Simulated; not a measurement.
# Angle-resolved view of ZrS2 on MoS2, part 3 of 3

On which sheet do the band edges of ZrS2 on MoS2 lie?

DFT, PBE, plane-wave PAW, default files, scalar-relativistic (the session's first sound run).

So far, gap on the k-mesh (eV): 0.621 in steps 2, 3 and 4.

## Step 5: With LDA

This step: DFT, LDA, plane-wave PAW, default files, scalar-relativistic.

The run is repeated with LDA on the same cell, to see how much the levels hang on the functional.

Input file input.yaml:

```yaml
crystal:
  lattice:
    - [6.3036713852, 0.0, 0.0]
    - [-3.1518356926, 5.4591395567, 0.0]
    - [0.0, 0.0, 23.1467899919]
  atoms:
    - { symbol: S, position: [0.3345492429, 0.3348791034, 0.6982658861] }
    - { symbol: S, position: [0.6651208966, -0.0003298605, 0.6982658861] }
    - { symbol: S, position: [1.0003298605, 0.6654507571, 0.6982658861] }
    - { symbol: Zr, position: [0.0, 0.0, 0.6360524143] }
    - { symbol: Zr, position: [0.3333333333, 0.6666666667, 0.634329672] }
    - { symbol: Zr, position: [0.6666666667, 0.3333333333, 0.6348044649] }
    - { symbol: S, position: [0.3317987434, 1.0003585116, 0.5720699469] }
    - { symbol: S, position: [0.6685597682, 0.6682012566, 0.5720699469] }
    - { symbol: S, position: [0.9996414884, 0.3314402318, 0.5720699469] }
    - { symbol: S, position: [0.0, 0.0, 0.436467236] }
    - { symbol: S, position: [-9.34181e-05, 0.5015044673, 0.4361259187] }
    - { symbol: S, position: [0.5015978854, 9.34181e-05, 0.4361259187] }
    - { symbol: S, position: [0.4984955327, 0.4984021146, 0.4361259187] }
    - { symbol: Mo, position: [0.3331703967, 0.1657955799, 0.36857611] }
    - { symbol: Mo, position: [0.3333333333, 0.6666666667, 0.3685496731] }
    - { symbol: Mo, position: [0.8342044201, 0.1673748167, 0.36857611] }
    - { symbol: Mo, position: [0.8326251833, 0.6668296033, 0.36857611] }
    - { symbol: S, position: [0.0, 0.0, 0.3008229712] }
    - { symbol: S, position: [-5.04547e-05, 0.5006367116, 0.3008096994] }
    - { symbol: S, position: [0.5006871663, 5.04547e-05, 0.3008096994] }
    - { symbol: S, position: [0.4993632884, 0.4993128337, 0.3008096994] }
kpoints:
  mp_grid: { grid: [6, 6, 1] }
scf:
  occupations: { method: fermi_dirac, width: 0.02 }
  n_extra_bands: 23
hamiltonian:
  xc: lda
  pseudopotentials: { kind: paw }
output:
  forces: true
  write_potential: true
  volumetric_format: []
  eigenstates:
    kpoints:
      - [0.0, 0.0, 0.0]
      - [-0.0625, 0.0, 0.0]
      - [-0.125, 0.0, 0.0]
      - [-0.1875, 0.0, 0.0]
      - [-0.25, 0.0, 0.0]
      - [-0.3125, 0.0, 0.0]
      # [... 29 more points ...]
      - [0.0, -0.125, 0.0]
      - [0.0, -0.0625, 0.0]
    e_range: [-6.0, 4.0]
    unfold:
      supercell_matrix: [[2, 1, 0], [-1, 1, 0], [0, 0, 1]]
      layers: { axis: 3, edges: [0.008392, 0.504272, 0.990682] }
efield:
  axis: 3
  dipole_correction: true
```

The run is started by

```sh
dft run input.yaml --threads 4 --pin off --max-ram 14336MiB --backend cpu --events-out ev --progress --plain --runs-dir out
```

Wall time 5.1 min (4 threads of Arm Neoverse N1, shared host); peak memory 3.4 GiB.

This step gave:

```
free energy                                                         : -43802.6463 eV
Fermi energy                                                        : 1.905 eV
gap on the k-mesh                                                   : 0.5782 eV
ionisation potential, upper face                                    : 6.190 eV
upper vacuum level less the lowest empty level (Kohn–Sham affinity) : 5.612 eV
ionisation potential, lower face                                    : 6.091 eV
```

A(k,E), total over k along the path and E. Zero: valence-band maximum.

Ten even steps from '_' (0.22 eV⁻¹) to '@' (6.09 eV⁻¹), each cell a mean:
```
::::::..__......__..--::::::--::....____....::::......::::::
......--==--::::----..______..::--::....::----====++--......
##%%##++==++****==------------::--==++++++****########%%%%##
######**++==----==++==------==++++++**##++====--====++**####
======++++++++====------------==++++--::::--========----====
....::::----========::......::::....::::::....______..::::..
______________......--======--::::....____________..::______
________________________..________..::::::......::..________
__________________________________________......____________
________________....::::----::::..........__________________
::::::::::::--------==**####++==----::........::::::..::::::
::::::::::--==--==**%%%%%%%%##****++++++++==----::::::::::::
--------==----==****++==----****====++++**********==--------
++******====++++==++--::::::--==++--::::--==++++++**++**++++
****++++****++====--::::::::::::--------::::::::::==++++****
++++******++==++++==--::::::----==++++++++++++++****##**++++
::--====--==********%%@@@@@@@@##**##**++++++++++++==--==--::
++==----++**##****++==--------==++**************++++==--==++
==++++++**++========--::::::--====++**##**++++++==----======
::::::::::....__....::--------::......::----....::--==--::::
::::::::..........__________________....::::--------::--::::
......::--======--..__________..::----::::----====--::......
```
Columns: k along the path (Å⁻¹) from 0 to 2.72; rows upwards: E (eV) from -5.42 to 3.98.

Peaks of A(k,E) at the labelled points: for each region the eleven nearest the zero at most, each over 6 % of that point's highest, and the highest may be left out; weight and spread sum the levels within three half widths or 0.3 eV, so near peaks share levels. Peaks of the spectral function, the first 40 of 82 rows:

```csv
point,weight on,E (eV),A (1/eV),weight near the peak,rms spread of levels (eV)
K,total,-3.7,5.834,2.97,0.064
K,total,-2.52,4.254,3.386,0.18
K,total,-2.24,4.781,4.329,0.26
K,total,-1.8,4.142,4.291,0.278
K,total,-1.54,3.131,2.295,0.167
K,total,-0.7,2.864,1.584,0.135
K,total,-0.02,0.635,0.185,0.115
K,total,1.98,2.991,2.23,0.163
K,total,2.3,3.983,4.105,0.285
K,total,2.74,7.186,4.623,0.138
K,total,3.78,2.408,1.001,0.005
K,top,-3.7,5.385,2.905,0.064
K,top,-2.24,3.597,2.693,0.202
K,top,1.96,2.296,0.996,0.008
K,top,2.66,3.731,1.971,0.074
K,bottom,-4.22,2.188,0.955,0.016
K,bottom,-3.22,0.863,0.295,0.096
K,bottom,-2.62,2.404,1.294,0.146
K,bottom,-2.18,1.225,1.364,0.283
K,bottom,-1.78,2.471,2.033,0.225
K,bottom,-1.52,2.611,1.825,0.169
K,bottom,-0.7,2.691,1.547,0.135
K,bottom,-0.02,0.563,0.182,0.11
K,bottom,2.28,3.049,1.475,0.134
K,bottom,2.8,4.228,2.652,0.129
K,bottom,3.78,2.127,0.915,0.005
Γ,total,-4.26,4.092,1.908,0.034
Γ,total,-3.2,7.16,4.47,0.102
Γ,total,-2.14,2.462,1.379,0.202
Γ,total,-1.8,1.682,1.417,0.223
Γ,total,-0.94,6.38,3.868,0.141
Γ,total,-0.4,5.193,3.406,0.225
Γ,total,-0.04,2.37,2.631,0.168
Γ,total,1.18,4.454,1.996,0
Γ,total,2.16,3.056,1.54,0.076
Γ,total,2.8,3.261,1.754,0.111
Γ,total,3.78,2.271,0.998,0.005
Γ,top,-4.28,2.048,0.932,0.009
Γ,top,-3.02,4.288,1.996,0.011
Γ,top,-2.14,0.847,0.318,0.061
```

The planar mean, electrostatic potential oscillates, so the rows of the table below give means over windows of 1 Å about each position, cut where the curve ends. Its maxima inside the range that stand out by 2 % of the span (Å: eV): 7.7: -6.08, 9.4: -6.12, 11.7: 5.54. Its minima: 7.1: -7.99, 8.5: -18.7, 10.0: -8.00, 14.8: -13.6.

From the valence-band maximum. Table of planar mean, electrostatic potential by z; means over each step:

```
z (Å)  planar mean, electrostatic potential (eV)
    0                                       6.13
    1                                       6.10
    2                                       6.09
    3                                       6.09
    4                                       6.08
    5                                       5.93
    6                                       2.43
    7                                      -7.07
    8                                      -11.6
    9                                      -12.3
   10                                      -7.17
   11                                       1.79
   12                                       4.74
   13                                      -3.07
   14                                      -7.79
   15                                      -10.7
   16                                      -5.15
   17                                       2.40
   18                                       6.01
   19                                       6.18
   20                                       6.19
   21                                       6.19
   22                                       6.18
   23                                       6.16
```

Levels are drawn here with a half width of 0.15 eV, so heights of A(k,E) don't compare between steps with other widths.

The two runs compared:

| quantity | this run | base run | difference |
| --- | --- | --- | --- |
| ionisation potential, upper face (eV) | 6.1901 | 5.9584 | 0.232 |
| upper vacuum level less the lowest empty level (Kohn–Sham affinity) (eV) | 5.6119 | 5.3373 | 0.275 |
| gap on the k-mesh (eV) | 0.57820 | 0.62108 | -0.0429 |

The two runs differ clearly in the gap on the k-mesh: 0.578 eV against 0.621 eV.

## Step 6: Summary of results

| Quantity | Value |
| --- | --- |
| least gap of the main run, on its meshes and path | 0.62 eV |
| ionisation potential, upper and lower face | 5.96 and 5.86 eV |
| strongest listed peak within 13 eV of the zero, at 1486.7 eV | 12.0 eV binding, mostly S 3s |
| strongest listed peak within 13 eV of the zero, at 21.2 eV | 2.8 eV binding, led by Zr 4d |
| Mo 4d centre of the filled part | -3.50 eV (5.2 states an atom) |

ZrS2 on MoS2 has a gap of 0.62 eV. At 21.2 eV the valence spectrum has its highest listed peaks within 10.5 eV at 0.8 eV (Mo 4d), 1.8 eV (mixed, S 3p leading), 2.8 eV (mixed, Zr 4d leading) and 5.2 eV (Mo 4d). At 1486.7 eV the valence spectrum has its highest listed peaks within 13 eV at 0.8 eV (Mo 4d), 1.7 eV (S 3p), 2.8 eV (mixed, S 3p leading), 5.2 eV (Mo 4d) and 12.0 eV (S 3s), and the deeper Zr 4p line at 27.3 eV is higher still (without the spin–orbit splitting that a measurement shows). The shell named is the one with most of the intensity, cross sections included, not always the one with most states there. In the main run, from 1486.7 eV towards hard X-rays the S 3s share grows by 11 points, as its cross section falls more slowly with photon energy than those of the shells it gains on. With unfolded onto the lower sheet's zone, the ionisation potential stays within 0.02 eV. With LDA, the ionisation potential moves from 5.96 to 6.19 eV. Semilocal Kohn–Sham gaps are too small. Each sheet is strained by 0.26 % to share the cell, which shifts its band edges from those of the free sheet. Unfolded onto one sheet's zone, the other sheet's bands appear as copies of varying weight, since they don't share its period.

[Logs are printed without paths, hosts, clocks, repeated set-up lines and the standing remarks that a program may print on its own settings, such as how far it seeks lower states.]

[Hosts, paths, dates, database ids (printed as entryN), source tags and the programs' standing remarks are cut or masked in the printed files.]

[Maps of the electrostatic potential energy from the program leave out the sawtooth potential of an applied field or a dipole correction, so their vacuum need not be flat; work functions include it.]
